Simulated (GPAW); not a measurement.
# Ti3InC (Pm-3m): the C K absorption edge

Aim: the near-edge shape at the C K edge of Ti3InC (Pm-3m), and what the core hole does to it.

Method: X-ray absorption from dipole matrix elements to empty bands, plane-wave PAW LDA, in GPAW 26.7.0.

### Step 1. Set-up

Symmetry: Pm-3m, No. 221, cubic system. The conventional cell has a = 4.236 Å, b = 4.236 Å, c = 4.236 Å, α = 90.00°, β = 90.00°, γ = 90.00°. In has 12 Ti at 2.99 Å nearest. Ti has 2 C at 2.12 Å and 4 In at 2.99 Å and 8 Ti at 2.99 Å nearest. Nearest to C lie 6 Ti at 2.12 Å. Farther neighbours are not listed.

Structure file:

```cif
data_structure
_symmetry_space_group_name_H-M 'P 1'
_symmetry_Int_Tables_number 1
_cell_length_a 4.2356
_cell_length_b 4.2356
_cell_length_c 4.2356
_cell_angle_alpha 90.000
_cell_angle_beta 90.000
_cell_angle_gamma 90.000
_cell_volume 75.99
loop_
_atom_site_label
_atom_site_type_symbol
_atom_site_fract_x
_atom_site_fract_y
_atom_site_fract_z
_atom_site_occupancy
In1 In 0.00000 0.00000 0.00000 1
Ti2 Ti 0.00000 0.50000 0.50000 1
Ti3 Ti 0.50000 0.00000 0.50000 1
Ti4 Ti 0.50000 0.50000 0.00000 1
C5 C 0.50000 0.50000 0.50000 1
```

### Step 2. Ground state of the crystal

The ground state comes first: it tells whether the system has a gap, which decides how the excited electron is treated.

Input file scf.py:

```python
import numpy as np
from ase import Atoms
from ase.parallel import parprint, paropen
from gpaw import GPAW, PW, FermiDirac, Mixer, MixerDif, setup_paths
from gpaw.test import gen
setup_paths.insert(0, '.')
gen('C', name='nch1s', xcname='LDA', corehole=(1, 0, 0), write_xml=True)
from gpaw.mpi import world
world.barrier()

atoms = Atoms('InTi3C',
    cell=[[4.23556108, 0, 0],
     [0, 4.23556108, 0],
     [0, 0, 4.23556108]],
    scaled_positions=[[0, 0, 0],
     [0, 0.5, 0.5],
     [0.5, 0, 0.5],
     [0.5, 0.5, 0],
     [0.5, 0.5, 0.5]],
    pbc=True)
atoms.calc = calc = GPAW(legacy_gpaw=True, mode=PW(430), xc='LDA', setups={4: 'nch1s'},
    kpts={'size': (6, 6, 6), 'gamma': True}, occupations=FermiDirac(0.05),
    charge=0, mixer=Mixer(0.1, 5, 50), maxiter=150,
    convergence={'density': 0.0001}, txt='scf.txt')
energy = atoms.get_potential_energy() + calc.get_reference_energy()
ef = calc.get_fermi_level()
out = dict(energy=energy, fermi=ef, forces=atoms.get_forces().tolist())
parprint(f'all-electron energy {energy:.4f} eV, Fermi level {ef:.4f} eV')
ev = np.array([[calc.get_eigenvalues(k, s) for k in range(len(calc.get_ibz_k_points()))] for s in range(calc.get_number_of_spins())])
out['homo'], out['lumo'], out['counts'] = ev[ev < ef].max(), ev[ev > ef].min(), sorted(set((ev < ef).sum((0, 2)).tolist()))
out['filled'] = (ev[:, 0] < ef).sum(1).tolist()
import json
with paropen('out.json', 'w') as f:
    json.dump(out, f)
```

Run with:

```sh
OMP_NUM_THREADS=1 mpirun -n 4 gpaw python scf.py
```

Numbers of over 12 decimals in the logs are rounded to 6 here.

The program printed:

```text
Input parameters:
  convergence: {density: 0.0001}
  kpts: {gamma: True,
         size: (6, 6, 6)}
  maxiter: 150
  mixer: {backend: pulay,
          beta: 0.1,
          method: separate,
          nmaxold: 5,
          weight: 50}
  mode: {ecut: 430.0,
         name: pw}
  occupations: {fixmagmom: False,
                name: fermi-dirac,
                width: 0.05}
  setups: {4: nch1s}

Initialize ...

[... PAW data sets ...]

Reference energy: -230374.940147  # eV

Spin-paired calculation

[... convergence settings ...]
Symmetries present (total): 48
  [... symmetry matrices ...]

216 k-points: 6 x 6 x 6 Monkhorst-Pack grid + [1/12,1/12,1/12]
20 k-points in the irreducible part of the Brillouin zone
       k-points in crystal coordinates                weights
   0:     0.00000000    0.00000000    0.00000000          1/216
   1:     0.16666667    0.00000000    0.00000000          6/216
   2:     0.16666667    0.16666667    0.00000000         12/216
   3:     0.16666667    0.16666667    0.16666667          8/216
   4:     0.33333333    0.00000000    0.00000000          6/216
   5:     0.33333333    0.16666667    0.00000000         24/216
   6:     0.33333333    0.16666667    0.16666667         24/216
   7:     0.33333333    0.33333333    0.00000000         12/216
   8:     0.33333333    0.33333333    0.16666667         24/216
   9:     0.33333333    0.33333333    0.33333333          8/216
          ...
  19:     0.50000000    0.50000000    0.50000000          1/216

Wave functions: Plane wave expansion
  Cutoff energy: 430.000 eV
  Number of coefficients (min, max): 1514, 1568
  Pulay-stress correction: 0.000000 eV/Ang^3 (de/decut=0.000000)
  Using FFTW library
  Wavefunction extrapolation:
    Improved wavefunction reuse through dual PAW basis

Occupation numbers: Fermi-Dirac:
  width: 0.0500  # eV

Eigensolver
   Davidson(niter=2)

Densities:
  Coarse grid: 21*21*21 grid
  Fine grid: 42*42*42 grid
  Total Charge: 0.000000

Density mixing:
  Method: separate
  Backend: pulay
  Linear mixing parameter: 0.1
  old densities: 5
  Width of damping distribution: 1.1
  Damping of long wavelength oscillations: 50

[... Hamiltonian set-up ...]
Number of atoms: 5
Number of atomic orbitals: 52
Number of bands in calculation: 36
Number of valence electrons: 53
Bands to converge: occupied

... initialized

Initializing position-dependent things.

Density initialized from atomic densities
Creating initial wave functions:
  36 bands from LCAO basis set

Positions:
   0 In     0.000000    0.000000    0.000000    ( 0.0000,  0.0000,  0.0000)
   1 Ti     0.000000    2.117781    2.117781    ( 0.0000,  0.0000,  0.0000)
   2 Ti     2.117781    0.000000    2.117781    ( 0.0000,  0.0000,  0.0000)
   3 Ti     2.117781    2.117781    0.000000    ( 0.0000,  0.0000,  0.0000)
   4 C      2.117781    2.117781    2.117781    ( 0.0000,  0.0000,  0.0000)

Unit cell:
           periodic     x           y           z      points  spacing
  1. axis:    yes    4.235561    0.000000    0.000000    21     0.2017
  2. axis:    yes    0.000000    4.235561    0.000000    21     0.2017
  3. axis:    yes    0.000000    0.000000    4.235561    21     0.2017

  Lengths:   4.235561   4.235561   4.235561
  Angles:   90.000000  90.000000  90.000000

Effective grid spacing dv^(1/3) = 0.2017

iter:   1   -43.128278
iter:   2   -40.665405   -0.77  -1.24
iter:   3   -38.896191   +0.01  -1.34
iter:   4   -38.925120   -1.32  -1.68
iter:   5   -38.974732   -2.23  -1.71
iter:   6   -38.934712   -1.30  -1.78
iter:   7   -38.899654   -2.28  -2.34
iter:   8   -38.892645   -3.31  -2.42
iter:   9   -38.892089c  -3.72  -3.17
iter:  10   -38.891953c  -4.33  -3.23
iter:  11   -38.891924c  -3.94  -3.27
iter:  12   -38.891902c  -5.01  -3.68
iter:  13   -38.891797c  -4.90  -3.82
iter:  14   -38.891755c  -5.25  -4.18c
iter:  15   -38.891737c  -5.55  -4.22c
iter:  16   -38.891739c  -6.69  -4.22c
iter:  17   -38.891736c  -7.24  -4.27c
iter:  18   -38.891722c  -6.12  -4.37c
iter:  19   -38.891723c  -7.20  -4.42c
iter:  20   -38.891715c  -5.96  -4.41c
iter:  21   -38.891715c  -7.10  -4.31c
iter:  22   -38.891718c  -7.07  -4.31c
iter:  23   -38.891718c  -7.44c -4.36c

Converged after 23 iterations.

Dipole moment: (-0.000000, -0.000000, -0.000000) |e|*Ang

Energy contributions relative to reference atoms: (reference = -230374.940147)

Kinetic:        +32.658053
Potential:      -31.929760
External:        +0.000000
XC:             -39.856923
Entropy (-ST):   -0.028799
Local:           +0.251312
SIC:             +0.000000
--------------------------
Free energy:    -38.906118
Extrapolated:   -38.891718

Showing only first 2 kpts
 Kpt  Band  Eigenvalues  Occupancy
  0    24      7.74774    2.00000
  0    25      7.74774    2.00000
  0    26      7.74774    2.00000
  0    27     10.46009    0.00000

  1    24      7.73615    2.00000
  1    25      7.80736    2.00000
  1    26      7.86321    2.00000
  1    27      9.99734    0.00000

Fermi level: 9.07313

No gap
No difference between direct/indirect transitions

Forces in eV/Ang:
  0 In    0.00000    0.00000    0.00000
  1 Ti   -0.00000    0.00000    0.00000
  2 Ti    0.00000   -0.00000    0.00000
  3 Ti    0.00000    0.00000    0.00000
  4 C     0.00000    0.00000   -0.00000
Scalar-relativistic atomic LDA calculation for C (Carbon, Z=6)
Core hole in 1s state (1s occupation: 2.0)
300 radial gridpoints.
|------------------------------------------------|
|------------------------------------------------|
[... the atom generator's iteration count ...]

Energy contributions:
-------------------------
Kinetic:      +37.233774
XC:            -4.729621
Potential:    -69.944456
-------------------------
Total:        -37.440303

state      eigenvalue         ekin         rmax
-----------------------------------------------
1s^2.0 :    -9.951671    15.733548        0.175
2s^2.0 :    -0.501207     1.649369        1.216
2p^2.0 :    -0.198967     1.233970        1.191
-----------------------------------------------
(units: Bohr and Hartree)

Generating PAW setup
Kinetic energy of the core from tauc = 31.481335
Cutoffs:
rc(s)=1.200
rc(p)=1.200
rc(d)=1.200
rc(vbar)=1.080
rc(comp)=1.200
rc(nct)=1.200

Kinetic energy of the core states: 31.467096
Charge: 0.0
Core electrons: 2.0
Valence electrons: 4.0
Pseudo-core charge: 0.032813
Shape function alpha=6.944
Pseudo-electron charge 4.032078
state    eigenvalue         norm
--------------------------------
2s(2) :    -0.501207     1.045313
*s    :     0.498793
2p(2) :    -0.198967     0.954320
*p    :     0.801033
*d    :     0.000000
--------------------------------

Diagonalizing with gridspacing h=0.050

state   all-electron     PAW
-------------------------------
2s:      -0.501207    -0.501829
2p:      -0.198967    -0.199729
*d:                    0.045938
*f:                    0.074849
-------------------------------
all-electron energy -230413.8319 eV, Fermi level 9.0731 eV
```

Elapsed: 13 s, on 4 MPI ranks of Arm Neoverse V1, shared host; peak memory 0.2 GiB; 53 s of CPU time.

The mesh shows no gap, so the system is treated as a metal and the core electron is put at the Fermi level (neutral cell).

### Step 3. Spectrum without a core hole, C atom 5

This cheap baseline ignores the attraction of the hole: it shows the absorber's empty states as they are in the ground state. The data set with a hole of occupation 0 only carries the core orbital.

The absorber has 6 Ti at 2.12 Å (octahedral, site symmetry m-3m).

Input file xas.py:

```python
import numpy as np
from ase import Atoms
from ase.parallel import parprint, paropen
from gpaw import GPAW, PW, FermiDirac, Mixer, MixerDif, setup_paths
from gpaw.test import gen
setup_paths.insert(0, '.')
gen('C', name='nch1s', xcname='LDA', corehole=(1, 0, 0), write_xml=True)
from gpaw.mpi import world
world.barrier()

atoms = Atoms('InTi3C',
    cell=[[4.23556108, 0, 0],
     [0, 4.23556108, 0],
     [0, 0, 4.23556108]],
    scaled_positions=[[0, 0, 0],
     [0, 0.5, 0.5],
     [0.5, 0, 0.5],
     [0.5, 0.5, 0],
     [0.5, 0.5, 0.5]],
    pbc=True)
atoms.calc = calc = GPAW(legacy_gpaw=True, mode=PW(430), xc='LDA', setups={4: 'nch1s'},
    kpts={'size': (8, 8, 8), 'gamma': True}, occupations=FermiDirac(0.1),
    charge=0, mixer=Mixer(0.1, 5, 50), maxiter=150,
    convergence={'density': 0.0001}, txt='scf.txt')
energy = atoms.get_potential_energy() + calc.get_reference_energy()
ef = calc.get_fermi_level()
out = dict(energy=energy, fermi=ef, forces=atoms.get_forces().tolist())
parprint(f'all-electron energy {energy:.4f} eV, Fermi level {ef:.4f} eV')
ev = np.array([[calc.get_eigenvalues(k, s) for k in range(len(calc.get_ibz_k_points()))] for s in range(calc.get_number_of_spins())])
out['homo'], out['lumo'], out['counts'] = ev[ev < ef].max(), ev[ev > ef].min(), sorted(set((ev < ef).sum((0, 2)).tolist()))
out['filled'] = (ev[:, 0] < ef).sum(1).tolist()

from ase.units import Ha
from gpaw.xas import dipole_matrix_elements
nb = int(calc.get_number_of_electrons() / 2) + 63
top, nb = nb, nb + 8 + nb // 12
nscf = calc.fixed_density(kpts={'size': (7, 7, 7), 'gamma': True}, nbands=nb,
    convergence={'bands': top, 'eigenstates': 1e-5}, maxiter=60, txt='nscf.txt')
cell = atoms.cell.array
ops = [cell.T @ U.T @ np.linalg.inv(cell.T) for U in nscf.wfs.kd.symmetry.op_scc]
E = np.arange(-25, 34, 0.1)
fwhm = np.interp(E, [4, 25], [0.9, 3.5])
Y, X, zero, highest = 0, 0, 1e9, 1e9
for spin in range(nscf.get_number_of_spins()):
    wfs = nscf.wfs
    A = dipole_matrix_elements(wfs.setups[4])
    eps = np.zeros((wfs.kd.nibzkpts, nb))
    d = np.zeros((3, A.shape[1], wfs.kd.nibzkpts, nb), complex)
    for kpt in wfs.kpt_u:
        if kpt.s == spin and 4 in kpt.P_ani:
            eps[kpt.k] = kpt.eps_n * Ha
            d[:, :, kpt.k] = (kpt.weight * wfs.nspins / 2) ** 0.5 * np.inner(A, kpt.P_ani[4])
    world.sum(eps)
    world.sum(d)
    T = np.einsum('amkn,bmkn->abkn', d, d.conj()).real
    T = sum(np.einsum('ai,ijkn,bj->abkn', R, T, R) for R in ops) / len(ops)
    empty = eps > ef
    zero, highest = min(zero, eps[empty].min()), min(highest, eps[:, top - 1].min())
    lines = [(eps, T, empty)] if spin == 0 else lines + [(eps, T, empty)]
for eps, T, empty in lines:
    f = np.einsum('aakn->akn', T).reshape(3, -1)
    x = eps.ravel() - zero
    w = np.interp(x, E, fwhm) / 2.35482
    g = np.exp(-0.5 * ((E[:, None] - x) / w) ** 2) / (w * (2 * np.pi) ** 0.5)
    Y = Y + (f * empty.ravel()) @ g.T
    X = X + (f * ~empty.ravel()) @ g.T
out.update(E=E.round(2).tolist(), xas=Y.tolist(), xes=X.tolist(), zero=zero, valid=highest - zero, nk=len(eps), nb=nb)
for i in range(0, len(E), 10):
    parprint(f'{E[i]:7.2f}', *(f'{v:10.3e}' for v in Y[:, i]))
import json
with paropen('out.json', 'w') as f:
    json.dump(out, f)
```

Run with:

```sh
OMP_NUM_THREADS=1 mpirun -n 4 gpaw python xas.py
```

The program printed:

```text
Input parameters:
  convergence: {density: 0.0001}
  kpts: {gamma: True,
         size: (8, 8, 8)}
  maxiter: 150
  mixer: {backend: pulay,
          beta: 0.1,
          method: separate,
          nmaxold: 5,
          weight: 50}
  mode: {ecut: 430.0,
         name: pw}
  occupations: {fixmagmom: False,
                name: fermi-dirac,
                width: 0.1}
  setups: {4: nch1s}

Initialize ...

[...]
*p    :     0.801033
*d    :     0.000000
--------------------------------

Diagonalizing with gridspacing h=0.050

state   all-electron     PAW
-------------------------------
2s:      -0.501207    -0.501829
2p:      -0.198967    -0.199729
*d:                    0.045938
*f:                    0.074849
-------------------------------
all-electron energy -230413.8303 eV, Fermi level 9.0755 eV
[...]
32.00  1.938e-04  1.938e-04  1.938e-04
  33.00  1.793e-04  1.793e-04  1.793e-04
[key lines of the parts left out:]
Converged after 26 iterations.
Dipole moment: (-0.000000, -0.000000, -0.000000) |e|*Ang
Free energy:    -38.950241
Fermi level: 9.07552
```

Run time: 37 s. Hardware: 4 MPI ranks; peak memory 0.25 GiB.

The C K spectrum, C atom 5, no core hole (energy from the lowest empty level; intensity scaled to a mean of 1 over the first 20 eV):

```tsv
E (eV)	intensity
-2.0	0.00
-1.5	0.00
-1.0	0.00
-0.5	0.03
0.0	0.28
0.5	0.83
1.0	0.82
1.5	0.38
2.0	0.18
2.5	0.63
3.0	1.62
3.5	2.09
4.0	2.00
4.5	1.49
5.0	1.29
5.5	1.29
6.0	1.21
6.5	1.07
7.0	1.02
7.5	1.11
8.0	1.31
8.5	1.47
9.0	1.47
9.5	1.30
10.0	1.00
10.5	0.76
11.0	0.69
11.5	0.73
12.0	0.82
12.5	0.97
13.0	1.17
13.5	1.35
14.0	1.43
14.5	1.36
15.0	1.17
15.5	0.93
16.0	0.72
16.5	0.57
17.0	0.49
17.5	0.46
18.0	0.48
18.5	0.52
19.0	0.57
19.5	0.61
20.0	0.62
20.5	0.62
21.0	0.60
21.5	0.58
22.0	0.57
22.5	0.58
23.0	0.61
23.5	0.66
24.0	0.72
24.5	0.76
25.0	0.78
25.5	0.79
26.0	0.77
26.5	0.74
27.0	0.71
27.5	0.69
28.0	0.67
28.5	0.68
29.0	0.69
29.5	0.72
30.0	0.73
30.5	0.74
31.0	0.73
31.5	0.71
32.0	0.68
```

Main maxima below 24 eV (height): 0.7 eV (0.93), 3.7 eV (2.12), 8.8 eV (1.49), 14.0 eV (1.43) and 20.1 eV (0.62). A K edge sees empty p states; the first features are C p mixed into the empty d states of the Ti neighbours, and the broad ones above probably into the cations' higher empty bands.

The same matrix elements for filled bands give the C K emission of C atom 5 (ground-state approximation; energy from the lowest empty level, largest value 1):

```tsv
E (eV)	emission
-24.00	0.00
-23.25	0.00
-22.50	0.00
-21.75	0.00
-21.00	0.00
-20.25	0.00
-19.50	0.00
-18.75	0.00
-18.00	0.00
-17.25	0.00
-16.50	0.00
-15.75	0.00
-15.00	0.00
-14.25	0.00
-13.50	0.00
-12.75	0.00
-12.00	0.00
-11.25	0.00
-10.50	0.01
-9.75	0.00
-9.00	0.00
-8.25	0.00
-7.50	0.00
-6.75	0.03
-6.00	0.03
-5.25	0.24
-4.50	0.75
-3.75	0.81
-3.00	0.97
-2.25	0.73
-1.50	0.19
-0.75	0.05
0.00	0.02
0.75	0.00
1.50	0.00
2.25	0.00
3.00	0.00
```

Emission maxima: -2.8 eV (1.00).

### Step 4. Reference energy of the supercell

The photon energy needs a difference of total energies, so the cell and mesh of the coming hole run are first run without a hole.

scf.py: that of step 2 with these lines changed.

```diff
@@ -10,14 +10,29 @@
 
-atoms = Atoms('InTi3C',
-    cell=[[4.23556108, 0, 0],
-     [0, 4.23556108, 0],
-     [0, 0, 4.23556108]],
+atoms = Atoms('In4Ti12C4',
+    cell=[[4.23556108, 4.23556108, 4.23556108],
+     [-4.23556108, 4.23556108, -4.23556108],
+     [-4.23556108, 4.23556108, 4.23556108]],
     scaled_positions=[[0, 0, 0],
+     [0.5, 0.5, 0],
      [0, 0.5, 0.5],
      [0.5, 0, 0.5],
-     [0.5, 0.5, 0],
-     [0.5, 0.5, 0.5]],
+     [0.25, 0, 0.25],
+     [0.75, 0.5, 0.25],
+     [0.25, 0.5, 0.75],
+     [0.75, 0, 0.75],
+     [0.25, 0.75, 0],
+     [0.75, 0.25, 0],
+     [0.25, 0.25, 0.5],
+     [0.75, 0.75, 0.5],
+     [0.5, 0.25, 0.75],
+     [0, 0.75, 0.75],
+     [0.5, 0.75, 0.25],
+     [0, 0.25, 0.25],
+     [0.5, 0, 0],
+     [0, 0.5, 0],
+     [0.5, 0.5, 0.5],
+     [0, 0, 0.5]],
     pbc=True)
-atoms.calc = calc = GPAW(legacy_gpaw=True, mode=PW(430), xc='LDA', setups={4: 'nch1s'},
-    kpts={'size': (6, 6, 6), 'gamma': True}, occupations=FermiDirac(0.05),
+atoms.calc = calc = GPAW(legacy_gpaw=True, mode=PW(430), xc='LDA', setups={16: 'nch1s'},
+    kpts={'size': (4, 4, 4), 'gamma': True}, occupations=FermiDirac(0.1),
     charge=0, mixer=Mixer(0.1, 5, 50), maxiter=150,
```

Run with:

```sh
OMP_NUM_THREADS=1 mpirun -n 4 gpaw python scf.py
```

The program printed:

```text
Input parameters:
  convergence: {density: 0.0001}
  kpts: {gamma: True,
         size: (4, 4, 4)}
  maxiter: 150
  mixer: {backend: pulay,
          beta: 0.1,
          method: separate,
          nmaxold: 5,
          weight: 50}
  mode: {ecut: 430.0,
         name: pw}
  occupations: {fixmagmom: False,
                name: fermi-dirac,
                width: 0.1}
  setups: {16: nch1s}

Initialize ...

[...]
2s(2) :    -0.501207     1.045313
*s    :     0.498793
2p(2) :    -0.198967     0.954320
*p    :     0.801033
*d    :     0.000000
--------------------------------

Diagonalizing with gridspacing h=0.050

state   all-electron     PAW
-------------------------------
2s:      -0.501207    -0.501829
2p:      -0.198967    -0.199729
*d:                    0.045938
*f:                    0.074849
-------------------------------
all-electron energy -921655.3180 eV, Fermi level 9.0784 eV
[key lines of the parts left out:]
Converged after 29 iterations.
Dipole moment: (-0.000000, -0.000000, -0.000000) |e|*Ang
Free energy:   -155.799962
Fermi level: 9.07838
```

The job ended after 4.3 min (4 MPI ranks; peak memory 0.44 GiB; 17 min of CPU time).

Reference energy: -921655.318 eV with the cores included.

(Continued in part 2 of 3.)

[Banner, clock and machine lines of the logs are left out without a mark of their own.]

[Logs are printed without paths, hosts, clocks, repeated set-up lines and the standing remarks that a program may print on its own settings, such as how far it seeks lower states.]

[Hosts, paths, dates, database ids (printed as entryN), source tags and the programs' standing remarks are cut or masked in the printed files.]

[Lists of maxima count a maximum above −3 eV only where it reaches 4 % of the highest in the window and stands out from its surroundings by 2 % of it (1.5 % where it reaches 55 %); shoulders and weaker maxima are passed over, and of the rest the first, up to two pre-edge ones and the few strongest are named.]
